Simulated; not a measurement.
# λ, α²F and ρ(T) of Sc2C MXene sheet, part 2 of 3

Question: is the lattice of Sc2C MXene sheet stable, and if so, what are its coupling constant and resistivity?

DFT PBEsol, scalar-relativistic, plane waves, PAW.

So far: Starting point; Relaxation; Relaxing tightly for phonons.

## 4. Lattice stability: q 2×2×1, k 6×6×1

Couplings are defined for a stable lattice alone, so phonons come first.

input.yaml

```yaml
crystal:
  lattice:
    - [3.2745485395, 0.0, 0.0]
    - [-1.6372742697, 2.8358422212, 0.0]
    - [0.0, 0.0, 28.40000008]
  atoms:
    - { symbol: Sc, position: [0.0, 0.0, 0.2268447868] }
    - { symbol: C, position: [0.3333333333, 0.6666666667, 0.2693661964] }
    - { symbol: Sc, position: [0.6666666667, 0.3333333333, 0.311887606] }
  periodic: [true, true, false]
kpoints:
  mp_grid: { grid: [6, 6, 1] }
hamiltonian:
  xc: pbesol
scf:
  occupations: { method: methfessel_paxton, width: 0.2 }
output:
  eigenvalues: true
phonons:
  method: dfpt
  qmesh: [2, 2, 1]
  temperatures: { t_max: 1000, t_step: 50 }
  qpath:
    path:
      - [0.0, 0.0, 0.0]
      - [0.5, 0.0, 0.0]
      - [0.33333333, 0.33333333, 0.0]
      - [0.0, 0.0, 0.0]
    npoints: 10
```

On the command line:

```bash
$ dft run input.yaml --threads 4 --pin off --max-ram 16384MiB --backend cpu --events-out ev --progress --plain --runs-dir out
```

Numbers of over 12 decimals in the logs are rounded to 6 here.

The log of the run:

```text
Warning: crystal.symmetry: narrowed to the stabiliser of the run's FFT grids — unitary ops 12 → 6. A phonons.method: dfpt run fills in the rows of the dynamical matrix that it does not solve by its symmetry operations, which is exact only for operations that map its FFT grids onto themselves: filled in by any other, the frequencies could depend on the order in which like atoms are typed, or, by more than the grids' own error, on where the crystal sits among the grids' points. Excluded: 6 operations. The run can therefore solve more perturbations, solve them on more k-points, or both, and cost more. [rest of the remark cut]
[...]
Crystal: 3 atoms, lattice volume = 263.725 Å³
Basis set: ecut = 420 eV, 5267 PW (Γ), exchange–correlation on 48×48×384 points (8 copies of the dense FFT grid, shifted against one another)
Bands: 17, of which v1, the nominal top of the filled ones, is band 13 counted from 1 (12 counted from 0)
Symmetry: 12 space group operations
k-points: 7 of 36 (irreducible under 6 space group operations, time reversal used)
[...]
SCF iter   1: F=—  HF=-4469.616028 eV  |F-HF|=—  |Δ(HF+E_count)|=         —  Δρ=4.22e-3  dr2=1.19e-1  ethr=1.77e-3  ⟨swp⟩=7.6  Hψ=718  notcnv=0
[...]
SCF iter  12: F=-4469.601676 eV  HF=-4469.601676 eV  |F-HF|=1.13e-10  |Δ(HF+E_count)|=  8.61e-10  S|Δr|=    0.00e0  Δρ=4.62e-8  dr2=5.63e-12  ethr=1.00e-12  ⟨swp⟩=12.7  Hψ=889  notcnv=0
SCF 1 converged in 12 iterations: F = -4469.601676 eV  dr2 = 5.63e-12
[...]
phonons: the bands overlap, so this run is a metal and interpolates without the dipole-dipole term. If the crystal is really an insulator or semiconductor, its LO-TO splitting is missing
NSCF: frozen V_eff on 7 k-points
[...]
DFPT response loops at q = (0, 0, 0) (fractional): preconditioner auto → none (partly filled bands, converged f_vac=0.719); β = 0.50; Broyden in place of MSR1
[...]
SCF converged after 12 iterations
Stability not checked: this state was not tested for a lower state beside it, because cold or Methfessel-Paxton smearing, or corrected tetrahedra, fill the levels in a way that the test cannot read (fill_not_monotonic; see scf.lower_state_search)
Free energy (F): -4469.601676 eV
[...]
Internal energy: -4469.591628 eV  (E = F + TS)
E sigma→0 (E₀):  -4469.599164 eV
Entropy (-TS):   -0.010048 eV (-3.349 meV/atom)
Fermi energy:    -4.170076 eV
[...]
--- Band table (eV; the first three rows and the last of 7) ---
  k-point 0: bands = [... 9 lower, -8.5692, -5.7962, -5.7962, -5.2070, -4.4833, -2.7695, -2.4956, -2.4956]
  k-point 1: bands = [... 9 lower, -8.0390, -6.6335, -5.7410, -4.6649, -4.3033, -3.2376, -2.5692, -2.1563]
  k-point 2: bands = [... 9 lower, -7.6780, -6.7616, -5.7426, -4.4281, -3.9951, -3.8221, -1.9017, -1.7906]
  k-point 6: bands = [... 9 lower, -7.0593, -7.0593, -6.2182, -3.5892, -3.5892, -3.5135, -2.3011, -1.2336]
--- Phonons (Γ-DFPT): 6 representative perturbations + reference (Σ response iterations 31) ---
  ASR residual: 6.926e-5 → 0.000e0 eV/Å²; symmetrization residual: 4.995e-6 eV/Å²
  The last average, over the group as it would stand without the narrowing to the FFT grids, took up to 1.042e-6 eV/Å² of the zone centre's force constants
  ASR residual per site (eV/Å²): 2.41e-5 6.93e-5 2.25e-5
  Γ frequencies (cm⁻¹): 0.00 0.00 0.00 215.65 215.65 274.81 282.33 500.44 500.44
--- Phonons (arbitrary-q DFPT): 2 irreducible q on the 2×2×1 mesh ---
  q = [0.0000, 0.0000, 0.0000] (star 1, of the zone-centre solve; hermiticity 1.02e-6, symmetrization 5.62e-11, taken by the last average 1.07e-7): -0.00 0.00 0.00 215.65 215.65 274.81 282.33 500.44 500.44
  q = [0.0000, -0.5000, 0.0000] (star 3, 9 solved perturbations on 13 of 36 k-point pairs; hermiticity 7.00e-7, symmetrization 1.30e-9, taken by the last average 1.29e-7): 150.43 194.56 205.85 206.16 253.61 276.67 415.45 482.29 571.15
  sum rule: each row above includes the acoustic sum rule's correction from the zone centre's row sums; it moved no ω² by more than (1.25 cm⁻¹)²
  mesh force constants: q→R imaginary residual 1.30e-17; ASR residual 6.926e-5 → 0.000e0 eV/Å²; symmetrization residual 1.243e-14 eV/Å²
  interpolated dispersion: 31 rows × 9 modes
  density of states and harmonic sums: on the 22×22×1 q-mesh, interpolated from the force constants of a 2×2×1 supercell (no non-analytic term)
  largest difference from the sums on the solved wave vectors: F 1.38e-1 eV, S 2.02e-4 and C_V 6.41e-5 eV/K
  zero-point energy: 0.162551 eV/cell   skipped modes (ω ≤ 0): 3   left out of the sums: 6.89e-4 of the cell's modes: C_V's classical limit lies that fraction below 3 k_B per atom; for a crystal, a wire or a layer, F and S can be off by more, and a phonons.interpolated_qmesh denser along its periods is the remedy for the sampling
```

Run time: 38 s. Hardware: 4 threads of Arm Neoverse V1, shared host; peak memory 0.87 GiB.

Numbers from this step:

```yaml
zero_point_energy: 0.1626 eV/cell
share_of_imaginary_modes_in_the_plain_interpolation_between_solved_wavevectors: 0
highest_frequency_solved_or_plainly_interpolated: 571.2 cm⁻¹
```

Solved on the 2×2×1 mesh alone; all other wavevectors are interpolated. The phonon branches at the labelled points (cm⁻¹):

```
  point  branch 1  branch 2  branch 3  branch 4  branch 5  branch 6  branch 7  branch 8  branch 9
      Γ         0         0         0       216       216       275       282       500       500
halfway       102       133       170       214       226       273       357       492       535
      M       150       195       206       206       254       277       416       482       571
halfway       165       199       204       219       253       269       421       500       560
      K       184       198       198       248       248       254       427       533       533
halfway       118       153       183       217       227       271       372       496       538
      Γ         0         0         0       216       216       275       282       500       500
```

The phonon branches as a text plot (rows in cm⁻¹):

```
    559 |             ****************       *****
    536 |       ******                *******     *******
    512 |*******                   *****   *******       ********
    488 |   ***********************               ***********
    464 |
    440 |
    416 |               **************************
    393 |             **                          **
    369 |           **                              **
    345 |       ****                                  ***
    321 |     **                                         **
    298 |   **                                             **
    274 |*****************************       ********************
    250 |             *************************
    226 |*************             ***       ********************
    202 |       ************************************
    178 |         ********          ******************
    155 |       **  **    **********           ***  *****
    131 |         **  ****                        **  *****
    107 |     ********                              *******
     83 |   ******                                       ****
     60 |   ****                                           **
     36 | ****                                               ***
     12 |***                                                    *
         Γ                   M           K                      Γ
```

Lowest modes at the softest wavevector of the mesh. Modes at q = (0.500, 0.000, 0.000), with each element's share of the kinetic energy:

```
mode  frequency (cm⁻¹)  Sc %  C %
   1             150.4    89   11
   2             194.6    94    6
   3             205.9   100    0
   4             206.2   100    0
   5             253.6    95    5
   6             276.7   100    0
```

Displacements in mode 1 (150.4 cm⁻¹), the largest set to 1, in the home cell:
```
Sc1 0.68 0.39 0.74
C2  0.19 0.11 1.00
Sc3 0.68 0.39 0.74
```

Displacements in mode 6 (276.7 cm⁻¹), the largest set to 1, in the home cell:
```
Sc1  1.00  0.58  0.53
C2   0.00  0.00  0.00
Sc3 -1.00 -0.58 -0.53
```

Among the solved wavevectors the lowest mode, translations apart, is 150 cm⁻¹, so these are real on this k mesh.

## 5. Resistivity: q 2×2×1, k 6×6×1, scattering 8×8×1

The cheapest meshes give a first estimate and the cost of a run.

input.yaml: that of step 4 with these lines changed.

```diff
@@ -29 +29,6 @@
     npoints: 10
+  electrical_resistivity:
+    mesh: [8, 8, 1]
+    temperatures: [20.0, 50.0, 77.0, 100.0, 150.0, 200.0, 300.0, 400.0, 600.0, 800.0]
+  superconductivity: { mesh: [8, 8, 1], eliashberg_equations: false }
+  electron_occupations: "off"
```

The log of the run:

```text
[...]
Crystal: 3 atoms, lattice volume = 263.725 Å³
Basis set: ecut = 420 eV, 5267 PW (Γ), exchange–correlation on 48×48×384 points (8 copies of the dense FFT grid, shifted against one another)
Bands: 17, of which v1, the nominal top of the filled ones, is band 13 counted from 1 (12 counted from 0)
Symmetry: 12 space group operations
k-points: 7 of 36 (irreducible under 6 space group operations, time reversal used)
[...]
SCF iter   1: F=—  HF=-4469.616028 eV  |F-HF|=—  |Δ(HF+E_count)|=         —  Δρ=4.22e-3  dr2=1.19e-1  ethr=1.77e-3  ⟨swp⟩=7.6  Hψ=718  notcnv=0
[...]
SCF iter  12: F=-4469.601676 eV  HF=-4469.601676 eV  |F-HF|=1.13e-10  |Δ(HF+E_count)|=  8.61e-10  S|Δr|=    0.00e0  Δρ=4.62e-8  dr2=5.63e-12  ethr=1.00e-12  ⟨swp⟩=12.7  Hψ=889  notcnv=0
SCF 1 converged in 12 iterations: F = -4469.601676 eV  dr2 = 5.63e-12
[...]
k-points: 7 of 36
SCF iter   1: F=—  HF=-4469.616028 eV  |F-HF|=—  |Δ(HF+E_count)|=         —  Δρ=4.22e-3  dr2=1.19e-1  ethr=1.77e-3  ⟨swp⟩=7.6  Hψ=718  notcnv=0
[...]
SCF iter  12: F=-4469.601676 eV  HF=-4469.601676 eV  |F-HF|=1.37e-10  |Δ(HF+E_count)|=  8.95e-10  S|Δr|=    0.00e0  Δρ=4.64e-8  dr2=5.72e-12  ethr=1.00e-12  ⟨swp⟩=3.6  Hψ=310  notcnv=0
SCF 2 converged in 12 iterations: F = -4469.601676 eV  dr2 = 5.72e-12
[...]
SCF converged after 12 iterations
[...]
Free energy (F): -4469.601676 eV
[...]
Internal energy: -4469.591628 eV  (E = F + TS)
E sigma→0 (E₀):  -4469.599164 eV
Entropy (-TS):   -0.010048 eV (-3.349 meV/atom)
Fermi energy:    -4.170076 eV
[...]
--- Band table (eV; the first three rows and the last of 7) ---
  k-point 0: bands = [... 9 lower, -8.5692, -5.7962, -5.7962, -5.2070, -4.4833, -2.7695, -2.4956, -2.4956]
  k-point 1: bands = [... 9 lower, -8.0390, -6.6335, -5.7410, -4.6649, -4.3033, -3.2376, -2.5692, -2.1563]
  k-point 2: bands = [... 9 lower, -7.6780, -6.7616, -5.7426, -4.4281, -3.9951, -3.8221, -1.9017, -1.7906]
  k-point 6: bands = [... 9 lower, -7.0593, -7.0593, -6.2182, -3.5892, -3.5892, -3.5135, -2.3011, -1.2336]
[...]
ASR residual: 6.150e-5 → 0.000e0 eV/Å²; symmetrization residual: 1.390e-7 eV/Å²
[...]
ASR residual per site (eV/Å²): 2.61e-5 6.15e-5 2.43e-5
  Γ frequencies (cm⁻¹): 0.00 0.00 0.00 215.65 215.65 274.81 282.33 500.44 500.44
--- Phonons (arbitrary-q DFPT): 2 irreducible q on the 2×2×1 mesh ---
[...]
interpolated dispersion: 31 rows × 9 modes
[...]
--- Electrical resistivity: potentials and phonons of a 2×2×1 supercell ---
  scattering by harmonic phonons alone, with no dipole-dipole term; scattering by other electrons, impurities, surfaces and spin disorder is left out, and so is spin–orbit coupling
  the resistivity is that of a variational response, whose dependence on the energy is improved iteratively
  tensors lie in the sheet's plane, the Hall coefficient along its normal; that, the resistivity and the plasma energy are of the whole cell, vacuum included; the cell is 28.400 Å high
  at the Fermi level of each mesh (of a tensor half of its trace):
           mesh   spin    states/(eV spin)  plasma energy (eV)         λ      λ_tr    ħω_log (meV)
          8×8×1                     1.5169              1.4370    0.2364    0.2609          32.898
          4×4×1                     2.0052              1.4137    0.2837    0.3491          31.176
  resistivity on the deck's mesh, µΩ·cm:
     T (K)       trace/2  mesh converged            xx            yy            zz    lowest order   relaxation time
     20.00     7.0026e-3              no     7.0026e-3     7.0026e-3      0.0000e0       1.7493e-2         1.0212e-2
     50.00      1.2485e0              no      1.2485e0      1.2485e0      0.0000e0        2.1691e0          1.2901e0
     77.00      6.7933e0              no      6.7933e0      6.7933e0      0.0000e0        9.3874e0          6.6420e0
    100.00      1.4901e1              no      1.4901e1      1.4901e1      0.0000e0        1.8469e1          1.4220e1
    150.00      3.8381e1              no      3.8381e1      3.8381e1      0.0000e0        4.3165e1          3.5991e1
    200.00      6.5451e1              no      6.5451e1      6.5451e1      0.0000e0        7.1010e1          6.1200e1
    300.00      1.2168e2              no      1.2168e2      1.2168e2      0.0000e0        1.2851e2          1.1371e2
    400.00      1.7667e2              no      1.7667e2      1.7667e2      0.0000e0        1.8528e2          1.6507e2
    600.00      2.8133e2              no      2.8133e2      2.8133e2      0.0000e0        2.9488e2          2.6283e2
    800.00      3.7927e2              no      3.7927e2      3.7927e2      0.0000e0        3.9917e2          3.5469e2
  sheet resistance at 20 K: 0.02466 Ω
  mean free path at 20 K (of a tensor half of its trace): 90426 nm by what each carries, 75951 by the Fermi surface alone
  Hall coefficient in a weak field at 20 K (along the normal): 9.112e-10 m³/C (how far it moves between the two finest meshes is not known); by each state's relaxation time: 7.738e-10 m³/C; by a constant relaxation time: 1.428e-9 m³/C
  sheet resistance at 50 K: 4.396 Ω
[...]
sheet resistance at 77 K: 23.92 Ω
[...]
sheet resistance at 100 K: 52.47 Ω
[...]
sheet resistance at 150 K: 135.1 Ω
[...]
sheet resistance at 200 K: 230.5 Ω
[...]
sheet resistance at 300 K: 428.4 Ω
[...]
sheet resistance at 400 K: 622.1 Ω
[...]
sheet resistance at 600 K: 990.6 Ω
[...]
sheet resistance at 800 K: 1335 Ω
[...]
the resistivity times a path that all electrons share, by the Fermi surface of the deck's mesh alone (half of the trace): 5.319e-15 Ω·m²
  not converged in the mesh (λ; λ_tr; the resistivity at 20 K by 55.68 %; the resistivity at 50 K by 29.15 %; the resistivity at 77 K by 39.63 %; the resistivity at 100 K by 41.77 %; the resistivity at 150 K by 40.64 %; the resistivity at 200 K by 37.03 %; the resistivity at 300 K by 31.97 %; the resistivity at 400 K by 29.65 %; the resistivity at 600 K by 28.62 %; the resistivity at 800 K by 29.96 %): between neighb [...]
  vibrations of 4 cells: unjudged by the run; compare a larger repeat
  the changes of the potential over all sites missed a rigid shift's by 0.25 % (the site terms' by 0.00 %)
  between the force constants' wavevectors the phonons are obtained by Fourier interpolation alone: phonons.electron_occupations is off
--- Superconductivity: potentials and phonons of a 2×2×1 supercell ---
  pairing by harmonic phonons, in the closed forms alone; spin fluctuations are left out, and so is spin–orbit coupling
           mesh         λ    ħω_log (meV)  μ* declared at (meV)
          8×8×1    0.2364          32.898               40.259
          4×4×1    0.2837          31.176               37.699
  λ by the species' shares of the modes' patterns: Sc 0.1547, C 0.0817
  transition temperature on the deck's mesh (K), isotropic and anisotropic, restricted to the Fermi surface (FSR) and over the full bandwidth (FBW), and the last with the density of states resolved in a narrower window:
        μ*   McMillan   Allen–Dynes      iso. FSR      iso. FBW    aniso. FSR    aniso. FBW  narrow window
      0.08      0.044         0.044             -             -             -             -              -
      0.10      0.008         0.008             -             -             -             -              -
      0.12      0.001         0.001             -             -             -             -              -
      0.13      0.000         0.000             -             -             -             -              -
      0.14      0.000         0.000             -             -             -             -              -
      0.16      0.000         0.000             -             -             -             -              -
      0.20      0.000         0.000             -             -             -             -              -
  not judged without the Eliashberg equations: between neighbouring meshes, the two finest first, λ moves by 20.03 %
  vibrations of 4 cells: unjudged by the run; compare a larger repeat
[...]
```

The job ended after 41 s (4 threads; peak memory 1.3 GiB; 2.5 min of CPU time).

This step gave:

- cell height: 28.4 Å
- sheet resistance 300K: 428.4 Ω/square, mean in the plane
- resistivity at 300 K: 121.7 μΩ cm, mean of the axes, of the whole cell with its vacuum
- coupling constant λ: 0.2364
- density of states at the Fermi level: 1.517 states/eV a spin and cell
- log mean phonon energy ħω_log: 32.9 meV
- transport coupling constant λ_tr: 0.2609, 0.2609, 0 (xx, yy, zz)
- Drude plasma energy: 1.437, 1.437, 0 eV (xx, yy, zz), of the whole cell with its vacuum
- second-moment phonon energy ħω₂: 40.26 meV

Of the whole cell with its vacuum, so only the sheet resistance is a property of the layer; the means are those of the plane. Resistivity, by row:

```
T (K)  ρ_xx (μΩ cm)      ρ_yy  ρ_zz  ρ by Ziman's lowest order, mean  ρ by relaxation times, mean  within 2 % of the coarser mesh
   20      0.007003  0.007003     -                          0.01749                      0.01021                              no
   50         1.249     1.249     -                            2.169                         1.29                              no
   77         6.793     6.793     -                            9.387                        6.642                              no
  100          14.9      14.9     -                            18.47                        14.22                              no
  150         38.38     38.38     -                            43.16                        35.99                              no
  200         65.45     65.45     -                            71.01                         61.2                              no
  300         121.7     121.7     -                            128.5                        113.7                              no
  400         176.7     176.7     -                            185.3                        165.1                              no
  600         281.3     281.3     -                            294.9                        262.8                              no
  800         379.3     379.3     -                            399.2                        354.7                              no
```

By its own test the run is not converged in the mesh. λ = 0.236 and 428 Ω per square at 300 K. The run's own test puts 32 % between its two finest meshes on the component of the resistivity at 300 K that moves most, so it is not converged. By the run's own test λ moves by 20 % between its two finest scattering meshes.

[end of part 2 of 3]

[Logs are printed without paths, hosts, clocks, repeated set-up lines and the standing remarks that a program may print on its own settings, such as how far it seeks lower states.]

[Hosts, paths, dates, database ids (printed as entryN), source tags and the programs' standing remarks are cut or masked in the printed files.]
